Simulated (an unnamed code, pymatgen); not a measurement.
# What cell gives these lines?

A single-phase powder gives the lines below with Mo Kα (mean) X-rays, λ = 0.71073 Å. It contains Ga, Zn, Ca and H.

Calculated pattern (pymatgen): kinematic powder X-ray diffraction, neutral independent atoms without anomalous dispersion, Lorentz-polarisation factor of an unpolarised beam without monochromator, isotropic B of 0.72 Å² (Ga), 0.76 Å² (Zn), 0.89 Å² (Ca) and 1.2 Å² (H). In this Laue class inequivalent planes fall at the same angle; a line is named by one strong member, which may differ between radiations. Listed are lines of intensity 0.5 or more between 2° and 30°.

| 2θ (°) | I |
| --- | --- |
| 9.789 | 34.2 |
| 10.851 | 7.4 |
| 14.634 | 100.0 |
| 18.852 | 66.3 |
| 19.651 | 19.0 |
| 21.283 | 28.0 |
| 21.801 | 1.3 |
| 22.500 | 3.2 |
| 23.947 | 22.8 |
| 27.362 | 38.4 |
| 28.974 | 1.1 |
| 29.514 | 1.3 |
| 29.662 | 1.5 |

**Task.** Index the lines, give the cell and say what the absences tell of the space group.

A cell with hexagonal axes accounts for every line: 1/d² = 4(h² + hk + k²)/(3a²) + l²/c². Least squares over the listed lines gives 4/(3a²) = 0.070794 and 1/c² = 0.057648 Å⁻².

```
2θ (°)  1/d² obs  hkl  1/d² calc
 9.789   0.05765  001    0.05765
10.851   0.07079  100    0.07079
14.634   0.12844  101    0.12844
18.852   0.21239  110    0.21238
19.651   0.23060  002    0.23059
21.283   0.27003  111    0.27003
21.801   0.28317  200    0.28317
22.500   0.30139  012    0.30139
23.947   0.34081  201    0.34082
27.362   0.44297  112    0.44297
28.974   0.49555  210    0.49556
29.514   0.51378  202    0.51377
29.662   0.51883  003    0.51883
```

Cell: a = 4.3398 Å, c = 4.1649 Å; volume 67.9 Å³.

In the true structure no condition holds for general hkl: the lattice is primitive. The space group sets no further condition on zones or rows. Absences alone leave P3, P-3, P312, P321, P3m1, P31m, P-31m, P-3m1, P6, P-6, P6/m, P622, P6mm, P-6m2, P-62m and P6/mmm; intensities must choose among them.

The lines alone don't give the cell's content. In the model, 1 formula unit of CaZnGaH fills the cell, 17.0 Å³ a site, density 4.31 g/cm³.

The pattern was computed from this structure, CaZnGaH, P3m1 (no. 156):

| site | atom | x | y | z |
| --- | --- | --- | --- | --- |
| 1b | Ga | 1/3 | 2/3 | 0.5441 |
| 1a | Zn | 0 | 0 | 0.5175 |
| 1c | Ca | 2/3 | 1/3 | 0.0370 |
| 1b | H | 1/3 | 2/3 | 0.9515 |

The structure is made up (other elements in a known structure type) and was relaxed with DFT (r2SCAN) in that symmetry; it need not be stable.

Wall times of the underlying runs (CaZnGaH), all on 4 threads of Intel Xeon Platinum 8259CL at 2.50GHz (Skylake/Cascade Lake), shared host:

| program | run | level | atoms | k-mesh | cutoff | wall time |
| --- | --- | --- | --- | --- | --- | --- |
| pymatgen | X-ray powder pattern | – | – | – | – | 1.5 s |
| unnamed code | cell relaxation | r2SCAN | 4 | 7×7×6 | 500 eV | 33 s |

[Logs are printed without paths, hosts, clocks, repeated set-up lines and the standing remarks that a program may print on its own settings, such as how far it seeks lower states.]

[A formula made up here can match a known compound.]
